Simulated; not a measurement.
**In2O (model cell, started as cuprite): following an unstable mode**

Wanted: the energy along a soft mode of In2O (model cell, started as cuprite) and the structure at the end.

Main program and level: unnamed code; DFT PBEsol, scalar-relativistic, plane waves, PAW.

The structure was built from a prototype and need not be the compound's stable phase.

## (1) The starting structure

It takes space group Pn-3m (No. 224, cubic). Conventional cell: a = 5.024 Å, b = 5.024 Å, c = 5.024 Å, α = 90.00°, β = 90.00°, γ = 90.00°. O has 4 In at 2.18 Å nearest. In has 2 O at 2.18 Å nearest. Farther neighbours and most contacts between anions are not listed.

## (2) Phonons on a q mesh

The cell comes from relaxations at this level that are not shown. Stability and thermal properties need the whole zone. Linear response on a 2×2×2 q mesh gives force constants as far as a supercell of that size would.

input.yaml reads:

```yaml
crystal:
  lattice:
    - [5.0239327562, 0.0, 0.0]
    - [0.0, 5.0239327562, 0.0]
    - [0.0, 0.0, 5.0239327562]
  atoms:
    - { symbol: O, position: [0.0, 0.0, 0.0] }
    - { symbol: O, position: [0.5, 0.5, 0.5] }
    - { symbol: In, position: [0.25, 0.25, 0.25] }
    - { symbol: In, position: [0.75, 0.75, 0.25] }
    - { symbol: In, position: [0.75, 0.25, 0.75] }
    - { symbol: In, position: [0.25, 0.75, 0.75] }
kpoints:
  mp_grid: { grid: [8, 8, 8] }
hamiltonian:
  xc: pbesol
scf:
  occupations: { method: methfessel_paxton, width: 0.2 }
output:
  eigenvalues: true
phonons:
  method: dfpt
  qmesh: [2, 2, 2]
  temperatures: { t_max: 1000, t_step: 50 }
  qpath:
    path:
      - [[0.0, 0.0, 0.0], [0.0, 0.5, 0.0], [0.5, 0.5, 0.0], [0.0, 0.0, 0.0], [0.5, 0.5, 0.5], [0.0, 0.5, 0.0]]
      - [[0.5, 0.5, 0.5], [0.5, 0.5, 0.0]]
    npoints: 10
```

On the command line:

```sh
dft run input.yaml --threads 8 --pin off --max-ram 14336MiB --backend cpu --events-out ev --progress --plain --runs-dir out
```

Numbers of over 12 decimals in the logs are rounded to 6 here.

Output:

```text
Warning: phonons: the dynamical matrix that this run interpolates holds no multipole term above the dipole-dipole one, and a site of this crystal is no centre of inversion, so its interpolated transverse optical and acoustic branches and sound speeds can stay off near Gamma, and the density of states and the thermodynamics with them. What a run solves at a wave vector of phonons.qpoints, Gamma apart, where the deck admits one, is free of this, and under fd what a larger phonons.supercell samples
Engine: dft, x86_64-unknown-linux-gnu
Pseudopotentials: kind: paw
Pseudopotential: O, paw, valence charge 6, recommended cutoff 420 eV (normal), O.paw
Pseudopotential: In, paw, valence charge 13, recommended cutoff 420 eV (normal), In.paw
Functional definition: PBEsol
  exchange = pbesol_x
  correlation = pbesol_c
Crystal: 6 atoms, lattice volume = 126.804 Å³
Basis set: ecut = 420 eV, 2517 PW (Γ), exchange–correlation on 72×72×72 points (8 copies of the dense FFT grid, shifted against one another)
Bands: 39, of which v1, the nominal top of the filled ones, is band 32 counted from 1 (31 counted from 0)
Symmetry: 48 space group operations
k-points: 35 of 512
Non-local potential: O, projectors of the file, l = 0: 2, l = 1: 2, l = 2: 1
Non-local potential: In, projectors of the file, l = 0: 2, l = 1: 2, l = 2: 2, l = 3: 2
PAW form: soft (Blöchl's): semilocal exchange-correlation on the pseudo side does not see the compensation charge
PAW frozen core: O, regenerated for the run's functional, and the local potential with it (the file was generated under x = pbe(κ = 0.804, μ = 0.219515), c = pbe(β = 0.066725))
PAW frozen core: In, regenerated for the run's functional, and the local potential with it (the file was generated under x = pbe(κ = 0.804, μ = 0.219515), c = pbe(β = 0.066725))
PAW one-centre angular grid: O, 110 points (default); XC on 64 Gauss nodes
PAW one-centre angular grid: In, 590 points (default); XC on 64 Gauss nodes
Initial density: superposition of atomic densities (neutral atoms: chi_scale 0, normalization atom), corrected by the library's trained network
Initial wavefunctions: pseudopotential atomic-orbital guess
Functional: x = pbesol(κ = 0.804, μ = 0.123457), c = pbesol(β = 0.046)
SCF iter   1: F=—  HF=-23220.107093 eV  |F-HF|=—  |Δ(HF+E_count)|=         —  Δρ=1.05e-2  dr2=1.05e-1  ethr=1.77e-3  ⟨swp⟩=7.0  Hψ=5558  notcnv=0
preconditioner: auto → Kerker (q_TF=auto, 2.434 Å⁻¹)  [metal: Δε(μ)=0.031 eV  Ē_g=14.279 eV  σ=0.200 eV  W_gap=0.13  n_scr=26 (ndim 8)  ℏωp=26.4 eV  f_vac=0.000  D(μ)=2.59/eV (n_scr^D=18)]
SCF iter   2: F=—  HF=-23220.084540 eV  |F-HF|=—  |Δ(HF+E_count)|=   2.26e-2  S|Δr|=    0.00e0  Δρ=4.43e-3  dr2=1.99e-2  ethr=1.64e-4  ⟨swp⟩=2.0  Hψ=2751  notcnv=0
SCF iter   3: F=—  HF=-23220.081403 eV  |F-HF|=—  |Δ(HF+E_count)|=   3.14e-3  S|Δr|=    0.00e0  Δρ=1.16e-3  dr2=1.60e-3  ethr=3.11e-5  ⟨swp⟩=3.0  Hψ=2514  notcnv=0
SCF iter   4: F=—  HF=-23220.081311 eV  |F-HF|=—  |Δ(HF+E_count)|=   9.22e-5  S|Δr|=    0.00e0  Δρ=1.69e-4  dr2=3.99e-5  ethr=2.49e-6  ⟨swp⟩=1.2  Hψ=1497  notcnv=0
SCF iter   5: F=—  HF=-23220.081315 eV  |F-HF|=—  |Δ(HF+E_count)|=   4.47e-6  S|Δr|=    0.00e0  Δρ=3.74e-5  dr2=1.62e-6  ethr=6.24e-8  ⟨swp⟩=2.1  Hψ=2446  notcnv=0
SCF iter   6: F=—  HF=-23220.081315 eV  |F-HF|=—  |Δ(HF+E_count)|=   1.66e-7  S|Δr|=    0.00e0  Δρ=9.71e-6  dr2=1.73e-7  ethr=2.53e-9  ⟨swp⟩=2.5  Hψ=2437  notcnv=0
SCF iter   7: F=—  HF=-23220.081315 eV  |F-HF|=—  |Δ(HF+E_count)|=   3.94e-8  S|Δr|=    0.00e0  Δρ=2.79e-6  dr2=1.17e-8  ethr=2.70e-10  ⟨swp⟩=2.5  Hψ=2160  notcnv=0
SCF iter   8: F=—  HF=-23220.081315 eV  |F-HF|=—  |Δ(HF+E_count)|=  8.73e-10  S|Δr|=    0.00e0  Δρ=7.53e-7  dr2=9.22e-10  ethr=1.83e-11  ⟨swp⟩=2.3  Hψ=2345  notcnv=0
SCF iter   9: F=—  HF=-23220.081315 eV  |F-HF|=—  |Δ(HF+E_count)|=  1.42e-10  S|Δr|=    0.00e0  Δρ=1.36e-7  dr2=3.12e-11  ethr=1.44e-12  ⟨swp⟩=2.1  Hψ=2338  notcnv=0
SCF iter  10: F=-23220.081315 eV  HF=-23220.081315 eV  |F-HF|=3.64e-12  |Δ(HF+E_count)|=  3.64e-12  S|Δr|=    0.00e0  Δρ=3.52e-8  dr2=2.80e-12  ethr=1.00e-12  ⟨swp⟩=9.7  Hψ=6128  notcnv=0
SCF 1 converged in 10 iterations: F = -23220.081315 eV  dr2 = 2.80e-12
  greatest PAW one-centre occupation: 0.986 electrons in one spin orbital (limit 2), on the In atom at site 2 (counted from 0), in its partial waves of l = 2
Initial density: read from a saved state, or passed on in memory by an earlier SCF of this step, an earlier step, the calling program or the single point that the run made first
iter 1 solved again at ethr=1.68e-8 eV; its pass at ethr=3.10e-3 eV (dr2=1.07e-5 eV) is discarded
SCF iter   1: F=—  HF=-23220.081312 eV  |F-HF|=—  |Δ(HF+E_count)|=         —  Δρ=2.28e-7  dr2=3.72e-11  ethr=1.68e-8  ⟨swp⟩=3.5  Hψ=9546  notcnv=0
eigensolver tolerance schedule: the retry pair's looser diagonalisation over-reported the residual by 288201.45 of it (diagonalisation noise at an unbounded share of the residual, at the tolerance the schedule requests for it); recorded, not acted on — ethr = c·dr2/N_el stays at c = 1.0e-1
preconditioner: auto → Kerker (q_TF=auto, 2.434 Å⁻¹)  [metal: Δε(μ)=0.078 eV  Ē_g=14.386 eV  σ=0.200 eV  W_gap=0.32  n_scr=26 (ndim 8)  ℏωp=26.4 eV  f_vac=0.000  D(μ)=2.52/eV (n_scr^D=18)]
SCF iter   2: F=—  HF=-23220.081315 eV  |F-HF|=—  |Δ(HF+E_count)|=   3.46e-6  S|Δr|=    0.00e0  Δρ=1.49e-7  dr2=2.04e-11  ethr=1.00e-12  ⟨swp⟩=3.1  Hψ=3440  notcnv=0
SCF iter   3: F=-23220.081315 eV  HF=-23220.081315 eV  |F-HF|=1.09e-11  |Δ(HF+E_count)|=    0.00e0  S|Δr|=    0.00e0  Δρ=9.40e-8  dr2=8.66e-12  ethr=1.00e-12  ⟨swp⟩=4.1  Hψ=3981  notcnv=0
SCF 2 converged in 3 iterations: F = -23220.081315 eV  dr2 = 8.66e-12
phonons: the bands overlap, so this run is a metal and interpolates without the dipole-dipole term. If the crystal is really an insulator or semiconductor, its LO-TO splitting is missing
NSCF: frozen V_eff on 35 k-points
NSCF: frozen V_eff on 150 k-points
DFPT response loops at q = (0, 0, 0) (fractional): preconditioner auto → Kerker (q_TF=auto, 2.434 Å⁻¹) (partly filled bands, converged f_vac=0.000); β = 1.00, the filter's whole step (`scf.mixing.beta` (0.50) is not read by the response loops under this deck's `scf.mixing.preconditioner`; to damp them name `kerker` or `kerker_dos`, under which they read `scf.mixing.beta`, and type it under 1.00, their step now; both keys bind the ground state too); Broyden in place of MSR1
NSCF: frozen V_eff on 520 k-points
DFPT response loops at q = (0, 0, -0.5) (fractional): mixed as the last ones told, above
NSCF: frozen V_eff on 520 k-points
DFPT response loops at q = (0, -0.5, -0.5) (fractional): mixed as the last ones told, above
NSCF: frozen V_eff on 300 k-points
DFPT response loops at q = (-0.5, -0.5, -0.5) (fractional): mixed as the last ones told, above
SCF converged after 10 iterations
Stability not checked: this state was not tested for a lower state beside it, because cold or Methfessel-Paxton smearing, or corrected tetrahedra, fill the levels in a way that the test cannot read (fill_not_monotonic; see scf.lower_state_search)
Free energy (F): -23220.081315 eV
Harris-Foulkes:  -23220.081315 eV  (|F-HF|=3.64e-12)
Internal energy: -23220.089060 eV  (E = F + TS)
E sigma→0 (E₀):  -23220.083252 eV
Entropy (-TS):   0.007744 eV (1.291 meV/atom)
Fermi energy:    8.846321 eV
--- Per-component energies (eV) ---
  E_band       = -163.598250
  E_kinetic    = 1318.491186
  E_local      = -5409.655601  (includes V_loc(G=0)·N_el)
  E_nonlocal   = 1574.548197
  E_hartree    = 2109.865780
  E_xc         = -995.265216
  E_vxc        = -580.900799  (∫ρ·V_xc dr)
  E_paw        = -16643.297020  (= ΣΔE_a)
  E_vpaw       = -1285.817587  (= ΣTr[D̂ρ^β])
  E_aug_tail   = 0.004834  (compensation charges beyond the density's cutoff)
  E_ewald      = -5175.795405
  E_core_change = 1.014186  (= ΣΔE_core)
  E_smearing   = 0.007744  (= −TS)
  E_closure    = -0.000000  (closes the sum)
  Σ components = -23220.081315   (vs F -23220.081315, Δ=0.00e0)
--- Band table (eV; the first three rows and the last of 35) ---
  k-point 0: bands = [... 28 lower, 3.9810, 7.0398, 7.0398, 10.2000, 10.2000, 10.2000, 12.3530, 12.3530, ... 3 higher]
  k-point 1: bands = [... 28 lower, 4.2981, 7.1549, 7.2714, 10.0001, 10.1113, 10.1113, 11.7973, 12.2075, ... 3 higher]
  k-point 2: bands = [... 28 lower, 4.9540, 7.4958, 7.5365, 9.9080, 9.9080, 9.9297, 10.7599, 11.9247, ... 3 higher]
  k-point 34: bands = [... 28 lower, 8.0979, 8.1364, 8.1364, 8.1364, 8.5423, 8.5423, 8.5423, 10.9316, ... 3 higher]
--- Phonons (Γ-DFPT): 2 representative perturbations + reference (Σ response iterations 7) ---
  ASR residual: 1.409e-5 → 0.000e0 eV/Å²; symmetrization residual: 3.128e-6 eV/Å²
  ASR residual per site (eV/Å²): 1.41e-5 1.41e-5 4.28e-6 4.28e-6 4.28e-6 4.28e-6
  Γ frequencies (cm⁻¹): -86.65 -86.65 -86.65 -80.65 -80.65 -80.65 -79.78 -79.78 0.00 0.00 0.00 179.08 179.08 179.08 215.06 314.06 314.06 314.06
--- Phonons (arbitrary-q DFPT): 4 irreducible q on the 2×2×2 mesh ---
  q = [0.0000, 0.0000, 0.0000] (star 1, of the zone-centre solve; hermiticity 1.27e-6, symmetrization 1.03e-12): -86.65 -86.65 -86.65 -80.65 -80.65 -80.65 -79.78 -79.78 -0.00 -0.00 0.00 179.08 179.08 179.08 215.06 314.06 314.06 314.06
  q = [0.0000, 0.0000, -0.5000] (star 3, 4 solved perturbations in 610 linear systems a pass and spin channel, the states on 260 of 512 k-point pairs; hermiticity 1.16e-6, symmetrization 2.01e-12): -208.70 -208.70 -91.73 -91.73 -80.63 -80.63 -60.82 -60.82 -40.59 -40.59 -32.16 -32.16 117.75 117.75 243.43 243.43 330.01 330.01
  q = [0.0000, -0.5000, -0.5000] (star 3, 4 solved perturbations in 610 linear systems a pass and spin channel, the states on 260 of 512 k-point pairs; hermiticity 1.50e-6, symmetrization 8.38e-13): -152.35 -152.35 -135.16 -135.16 -78.60 -78.60 -67.33 -67.33 41.00 41.00 53.74 53.74 54.80 54.80 218.48 218.48 346.01 346.01
  q = [-0.5000, -0.5000, -0.5000] (star 1, 2 solved perturbations in 225 linear systems a pass and spin channel, the states on 150 of 512 k-point pairs; hermiticity 9.41e-7, symmetrization 3.57e-12): -92.96 -92.96 -92.96 -82.87 -82.87 -82.87 -42.99 -42.99 61.33 61.33 61.33 175.89 175.89 175.89 222.17 347.50 347.50 347.50
  sum rule: each row above includes the acoustic sum rule's correction from the zone centre's row sums; it moved no ω² by more than (0.49 cm⁻¹)²
  mesh force constants: q→R imaginary residual 2.68e-17; ASR residual 1.409e-5 → 0.000e0 eV/Å²; symmetrization residual 7.994e-15 eV/Å²
  interpolated dispersion: 62 rows × 18 modes
  density of states and harmonic sums: on the 12×12×12 q-mesh, interpolated from the force constants of a 2×2×2 supercell (no non-analytic term)
  largest difference from the sums on the solved wave vectors: F 1.57e-1 eV, S 1.86e-4 and C_V 4.14e-5 eV/K
  zero-point energy: 0.091846 eV/cell   skipped modes (ω ≤ 0): 800, of them read as no rigid motion or as one in doubt: 797 (9.542e0 modes/cell left out, lowest -208.70 cm⁻¹)   left out of the sums: 5.30e-1 of the cell's modes: C_V's classical limit lies that fraction below 3 k_B per atom; for a crystal, a wire or a layer, F and S can be off by more, and a phonons.interpolated_qmesh denser along its periods is the remedy for the sampling
```

Elapsed: 2.2 min, on 8 threads of Intel Xeon Platinum 8488C (Sapphire Rapids), shared host; peak memory 3.5 GiB; 15 min of CPU time.

Reading the cycles: dr2 is the Hartree energy of the density residual (eV), the measure of convergence; HF is the Harris–Foulkes estimate of the energy, which meets the free energy F at convergence.

This step gave:

* volume per atom: 21.13 Å³
* gap on the k-mesh: 0 eV
* sum-rule residual before enforcement: 1.41e-5 eV/Å²
* lowest frequency on the path: -208.7 cm⁻¹
* point group: m-3m
* highest frequency on the path or at a solved wavevector: 348.1 cm⁻¹
* highest optical mode at the zone centre (no LO-TO term): 314.1 cm⁻¹
* lowest optical zone-centre mode: -86.65 cm⁻¹
* lowest mode on the q mesh (acoustic modes at Γ apart): -208.7 cm⁻¹

Frequencies (cm⁻¹) solved at each irreducible wavevector; negative means imaginary. Frequencies by wavevector, by row:

| q in reciprocal lattice units | star | mode 1 | mode 2 | mode 3 | mode 4 | mode 16 | mode 17 | mode 18 |
| --- | --- | --- | --- | --- | --- | --- | --- | --- |
| 0 0 0 | 1 | -86.7 | -86.7 | -86.7 | -80.7 | 314.1 | 314.1 | 314.1 |
| 0 0 -0.5 | 3 | -208.7 | -208.7 | -91.7 | -91.7 | 243.4 | 330 | 330 |
| 0 -0.5 -0.5 | 3 | -152.3 | -152.3 | -135.2 | -135.2 | 218.5 | 346 | 346 |
| -0.5 -0.5 -0.5 | 1 | -93 | -93 | -93 | -82.9 | 347.5 | 347.5 | 347.5 |

Interpolated from a 2×2×2 q mesh. The phonon branches at the labelled points (cm⁻¹):

| point | branch 1 | branch 2 | branch 3 | branch 4 | branch 15 | branch 16 | branch 17 | branch 18 |
| --- | --- | --- | --- | --- | --- | --- | --- | --- |
| Γ | -87 | -87 | -87 | -81 | 215 | 314 | 314 | 314 |
| halfway | -136 | -136 | -87 | -87 | 218 | 290 | 327 | 327 |
| X | -209 | -209 | -92 | -92 | 243 | 243 | 330 | 330 |
| halfway | -194 | -194 | -100 | -100 | 234 | 234 | 336 | 336 |
| M | -152 | -152 | -135 | -135 | 218 | 218 | 346 | 346 |
| halfway | -176 | -131 | -106 | -88 | 211 | 288 | 320 | 336 |
| Γ | -87 | -87 | -87 | -81 | 215 | 314 | 314 | 314 |
| halfway | -149 | -119 | -119 | -88 | 210 | 313 | 324 | 324 |
| R | -93 | -93 | -93 | -83 | 222 | 348 | 348 | 348 |
| halfway | -160 | -136 | -106 | -102 | 218 | 290 | 327 | 344 |
| X | -209 | -209 | -92 | -92 | 243 | 243 | 330 | 330 |
| jump to R | -93 | -93 | -93 | -83 | 222 | 348 | 348 | 348 |
| halfway | -113 | -113 | -105 | -81 | 217 | 292 | 348 | 348 |
| M | -152 | -152 | -135 | -135 | 218 | 218 | 346 | 346 |

Symmetry leaves 4 wavevectors to solve. The lowest mode among them, the acoustic zeros apart, lies at q = (0, 0, -0.5) and is imaginary, 208.7i cm⁻¹, so the energy falls along it.

## (3) The mode frozen in, largest atomic shift 0 Å

The mode followed lies at q = (0, -0.5, -0.5) with frequency 152.4i cm⁻¹ and is 2-fold degenerate, one of the unstable modes though not the softest. At small amplitude the distorted cell has space group no. 93 by a symmetry search on the positions. The undistorted cell that holds it gives the zero of energy on the same k mesh.

System of this step: In2O (model cell, started as cuprite). The structure is cubic, space group Pn-3m (No. 224). Conventional cell: a = 5.024 Å, b = 5.024 Å, c = 5.024 Å, α = 90.00°, β = 90.00°, γ = 90.00°. O has 4 In at 2.18 Å nearest. Nearest to In lie 2 O at 2.18 Å. Farther neighbours and most contacts between anions are not listed.

input.yaml reads:

```yaml
crystal:
  lattice:
    - [-5.0239327562, 0.0, 0.0]
    - [0.0, -5.0239327562, -5.0239327562]
    - [0.0, -5.0239327562, 5.0239327562]
  atoms:
    - { symbol: O, position: [0.0, 1.0, 0.0] }
    - { symbol: O, position: [0.0, 0.5, 0.5] }
    - { symbol: O, position: [0.5, 0.0, 0.5] }
    - { symbol: O, position: [0.5, 0.5, 0.0] }
    - { symbol: In, position: [0.75, 0.25, 0.5] }
    - { symbol: In, position: [0.75, 0.75, 0.0] }
    - { symbol: In, position: [0.25, 0.0, 0.25] }
    - { symbol: In, position: [0.25, 0.5, 0.75] }
    - { symbol: In, position: [0.25, 0.0, 0.75] }
    - { symbol: In, position: [0.25, 0.5, 0.25] }
    - { symbol: In, position: [0.75, 0.75, 0.5] }
    - { symbol: In, position: [0.75, 0.25, 0.0] }
kpoints:
  mp_grid: { grid: [8, 6, 6] }
hamiltonian:
  xc: pbesol
scf:
  occupations: { method: methfessel_paxton, width: 0.2 }
output:
  forces: true
  stress: true
  eigenvalues: true
```

Output:

```text
[...]
Crystal: 12 atoms, lattice volume = 253.607 Å³
Basis set: ecut = 420 eV, 4981 PW (Γ), exchange–correlation on 72×96×96 points (8 copies of the dense FFT grid, shifted against one another)
Bands: 77, of which v1, the nominal top of the filled ones, is band 64 counted from 1 (63 counted from 0)
Symmetry: 32 space group operations
[...]
k-points: 50 of 288
[...]
k-point 0: bands = [... 60 lower, 7.0401, 8.4656, 8.4656, 9.8342, 9.8342, 10.2016, 10.2024, 10.2024, ... 9 higher]
  k-point 1: bands = [... 60 lower, 7.2310, 8.4314, 8.4827, 9.8818, 9.9007, 9.9193, 10.1118, 10.2296, ... 9 higher]
  k-point 2: bands = [... 60 lower, 7.6535, 8.3093, 8.6789, 9.3596, 9.7778, 9.9807, 10.0136, 10.1449, ... 9 higher]
  k-point 49: bands = [... 60 lower, 8.4646, 8.4646, 8.4646, 8.4646, 9.8335, 9.8335, 9.8335, 9.8335, ... 9 higher]
[key lines of the parts left out:]
SCF converged after 7 iterations
Free energy (F): -46440.159654 eV
Fermi energy:    8.855789 eV
P = ⅓ Tr σ = 0.0113 GPa (0.113 kbar)
```

It took 4.5 s on 8 threads; peak memory 1.6 GiB; 34 s of CPU time.

This step gave:

```yaml
pressure: 0.01130 GPa
energy_from_the_undistorted_cell: 0 meV/atom
```

The run ends at a pressure of 0.01 GPa.

## (4) The mode frozen in, largest atomic shift 0.22 Å

The atoms are moved along the unstable eigenvector, the largest shift by 0.22 Å, with the cell fixed.

input.yaml reads:

```yaml
crystal:
  lattice:
    - [-5.0239327562, 0.0, 0.0]
    - [0.0, -5.0239327562, -5.0239327562]
    - [0.0, -5.0239327562, 5.0239327562]
  atoms:
    - { symbol: O, position: [0.0, 0.9781048025, -0.0218951975] }
    - { symbol: O, position: [0.0, 0.5218951975, 0.5218951975] }
    - { symbol: O, position: [0.5, -0.0218951975, 0.5218951975] }
    - { symbol: O, position: [0.5, 0.5218951975, -0.0218951975] }
    - { symbol: In, position: [0.75, 0.25, 0.4947983132] }
    - { symbol: In, position: [0.75, 0.75, 0.0052016868] }
    - { symbol: In, position: [0.25, 0.0052016868, 0.25] }
    - { symbol: In, position: [0.25, 0.4947983132, 0.75] }
    - { symbol: In, position: [0.25, 0.0052016868, 0.75] }
    - { symbol: In, position: [0.25, 0.4947983132, 0.25] }
    - { symbol: In, position: [0.75, 0.75, 0.4947983132] }
    - { symbol: In, position: [0.75, 0.25, 0.0052016868] }
kpoints:
  mp_grid: { grid: [8, 6, 6] }
hamiltonian:
  xc: pbesol
scf:
  occupations: { method: methfessel_paxton, width: 0.2 }
output:
  forces: true
  stress: true
  eigenvalues: true
```

Output:

```text
[...]
Crystal: 12 atoms, lattice volume = 253.607 Å³
Basis set: ecut = 420 eV, 4981 PW (Γ), exchange–correlation on 72×96×96 points (8 copies of the dense FFT grid, shifted against one another)
Bands: 77, of which v1, the nominal top of the filled ones, is band 64 counted from 1 (63 counted from 0)
Symmetry: 8 space group operations
[...]
k-points: 50 of 288 (time reversal used)
[...]
k-point 0: bands = [... 60 lower, 7.0867, 8.2462, 8.6974, 9.3778, 9.8781, 10.0826, 10.0826, 10.8663, ... 9 higher]
  k-point 1: bands = [... 60 lower, 7.2125, 8.2313, 8.6690, 9.3993, 9.7907, 9.8609, 10.2076, 10.8151, ... 9 higher]
  k-point 2: bands = [... 60 lower, 7.4672, 8.2986, 8.6250, 9.2641, 9.4185, 9.8909, 10.0478, 10.4054, ... 9 higher]
  k-point 49: bands = [... 60 lower, 7.8926, 8.3580, 8.5514, 8.5514, 9.8689, 9.8689, 10.1101, 10.2872, ... 9 higher]
[key lines of the parts left out:]
SCF converged after 8 iterations
Free energy (F): -46440.237421 eV
Fermi energy:    8.988943 eV
P = ⅓ Tr σ = 1.5286 GPa (15.286 kbar)
```

It took 6.6 s on 8 threads; peak memory 1.5 GiB; 50 s of CPU time.

This step gave:

```yaml
pressure: 1.529 GPa
energy_from_the_undistorted_cell: -6.069 meV/atom
```

The energy, extrapolated to zero smearing, is -6.07 meV/atom against the undistorted cell.

The run ends at a pressure of 1.53 GPa, with forces up to 0.69 eV/Å.

[end of part 1 of 2]

[Logs are printed without paths, hosts, clocks, repeated set-up lines and the standing remarks that a program may print on its own settings, such as how far it seeks lower states.]

[Hosts, paths, dates, database ids (printed as entryN), source tags and the programs' standing remarks are cut or masked in the printed files.]
